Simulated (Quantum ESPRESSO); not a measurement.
**InH (Pm-3m): what goes wrong in a phonon run**

Wanted: the program's answer to mistakes in the inputs for InH (Pm-3m).

Method: DFT LDA, scalar-relativistic, plane waves, PseudoDojo norm-conserving pseudopotentials, in Quantum ESPRESSO 7.5.

This is a report of a sequence of runs, with most program output left out.

The structure was built from a prototype and need not be the compound's stable phase.

## 1. The starting structure

The structure is cubic, space group Pm-3m (No. 221). The conventional cell has a = 3.062 Å, b = 3.062 Å, c = 3.062 Å, α = 90.00°, β = 90.00°, γ = 90.00°. Nearest to In lie 8 H at 2.65 Å. Nearest to H lie 8 In at 2.65 Å. Farther neighbours are not listed.

## 2. Self-consistent run for the response

Perturbation theory inherits every error of the wavefunctions, so the threshold is set near the limit of the arithmetic. Occupations are smeared.

File scf.in:

```
 &control
    calculation='scf',
    prefix='x',
    outdir='./tmp',
    pseudo_dir='./pseudo',
    tprnfor=.true.,
    tstress=.true.,
 /
 &system
    ibrav=1,
    celldm(1)=5.78603705,
    nat=2,
    ntyp=2,
    ecutwfc=74.0,
    occupations='smearing',
    smearing='mv',
    degauss=0.02,
 /
 &electrons
    conv_thr=1.0d-12,
    mixing_beta=0.7,
    electron_maxstep=100,
 /
ATOMIC_SPECIES
 In    114.8180  In.upf
 H       1.0080  H.upf
ATOMIC_POSITIONS crystal
 In     0.000000000   0.000000000   0.000000000
 H      0.500000000   0.500000000   0.500000000
K_POINTS automatic
 12 12 12 0 0 0
```

On the command line:

```
$ OMP_NUM_THREADS=1 mpirun -n 4 pw.x -nk 4 -in scf.in > scf.out
```

The job ended after 4.4 s (4 MPI ranks of Intel Xeon 6975P-C (Granite Rapids), shared host).

This step gave:

| Quantity | Value |
| --- | --- |
| volume per atom | 14.35 Å³ |
| pressure | -0.006000 GPa |
| gap on the k-mesh | 0 eV |

The cell stands at -0.0060 GPa, close enough for phonons.

## 3. Phonons on a q mesh

Linear response treats each wavevector in the unit cell, with no supercell; the 4×4×4 mesh fixes the range of the force constants to be had.

File ph.in:

```
phonons
 &inputph
    prefix='x',
    outdir='./tmp',
    fildyn='x.dyn',
    tr2_ph=1.0d-18,
    alpha_mix(1)=0.4,
    nmix_ph=8,
    ldisp=.true.,
    nq1=4,
    nq2=4,
    nq3=4,
 /
```

On the command line:

```
$ OMP_NUM_THREADS=1 mpirun -n 4 ph.x -nk 4 -in ph.in > ph.out
```

Elapsed: 33 min, on 4 MPI ranks.

This step gave:

```
largest acoustic frequency at the zone centre before the sum rule  : -1.44 cm⁻¹
highest optical zone-centre mode (no LO-TO term)                   : -521.7 cm⁻¹
lowest optical zone-centre mode                                    : -521.7 cm⁻¹
lowest mode on the q mesh (acoustic ones at the zone centre apart) : -521.7 cm⁻¹
```

Frequencies (cm⁻¹) at each irreducible wavevector; negative means imaginary. Frequencies by wavevector:

| q (fractions) | star | mode 1 | mode 2 | mode 3 | mode 4 | mode 5 | mode 6 |
| --- | --- | --- | --- | --- | --- | --- | --- |
| 0 0 0 | 1 | -521.7 | -521.7 | -521.7 | -1.44 | -1.44 | -1.44 |
| 0 0 0.25 | 6 | -322.1 | -322.1 | -35.41 | -35.41 | 95.54 | 153 |
| 0 0 -0.5 | 3 | -214 | -184.2 | -184.2 | -65.46 | -65.46 | 135.4 |
| 0 0.25 0.25 | 12 | -463.1 | -79.73 | 69.87 | 79.11 | 88.94 | 126 |
| 0 0.25 -0.5 | 12 | -426.4 | -161.1 | -67.31 | 72.86 | 126 | 222.6 |
| 0 -0.5 -0.5 | 3 | -432.1 | -432.1 | -69.48 | 117 | 117 | 313.1 |
| 0.25 0.25 0.25 | 8 | -421.8 | -421.8 | 70.09 | 70.09 | 70.56 | 157.6 |
| 0.25 0.25 -0.5 | 12 | -415.2 | -355.4 | -184.7 | 45.24 | 68.89 | 119.3 |
| 0.25 -0.5 -0.5 | 6 | -416.4 | -416.4 | -156.2 | 33.4 | 109 | 109 |
| -0.5 -0.5 -0.5 | 1 | -294.8 | -294.8 | -294.8 | 98.48 | 98.48 | 98.48 |

The acoustic modes at Γ come out as far as 1.4 cm⁻¹ from zero, where they should vanish, a small numerical error. The lowest optical mode is imaginary, 522i cm⁻¹, an instability at this level and on this k mesh.

## 4. Zone-centre response: a threshold far too loose

It starts from a fresh copy of the ground state of step 2.

File ph.in:

```
phonons
 &inputph
    prefix='x',
    outdir='./tmp',
    fildyn='b.dyn',
    tr2_ph=1.0d-04,
    alpha_mix(1)=0.4,
    nmix_ph=8,
 /
0.000000000000 0.000000000000 0.000000000000
```

The job ended after 4.8 s (4 MPI ranks; 18 s of CPU time).

The run ended normally, but on settings that are not sound.

The fault: a threshold far too loose; the modes run from -2845 to -1418 cm⁻¹, where the sound run has -522 to -1 cm⁻¹.

The self-consistent response stops after a few iterations; the threshold belongs many orders lower.

## 5. Zone-centre response: alpha_mix out of range

A fault is put into the input on purpose.

It starts from a fresh copy of the ground state of step 2.

ph.in: that of step 4 with these lines changed.

```diff
@@ -5,4 +5,4 @@
     fildyn='b.dyn',
-    tr2_ph=1.0d-04,
-    alpha_mix(1)=0.4,
+    tr2_ph=1.0d-18,
+    alpha_mix(1)=1.5,
     nmix_ph=8,
```

It took 0.74 s on 4 MPI ranks.

The program refused the input: “Error in routine phq_readin (1)”.

The fault: alpha_mix out of range.

The mixing factor has to lie between 0 and 1.

## 6. Outcome

* A threshold far too loose (ph.x): ran to the end; the modes run from -2845 to -1418 cm⁻¹, where the sound run has -522 to -1 cm⁻¹
* Alpha_mix out of range (ph.x): refused: Error in routine phq_readin (1)

**Reading.** An error message ends the chain for alpha_mix out of range. It runs on without an error for a threshold far too loose; there the results, not the exit status, have to be read.

[Host names and launcher messages were left out of these logs when they were recorded.]

[Logs are printed without paths, hosts, clocks, repeated set-up lines and the standing remarks that a program may print on its own settings, such as how far it seeks lower states.]

[Hosts, paths, dates, database ids (printed as entryN), source tags and the programs' standing remarks are cut or masked in the printed files.]
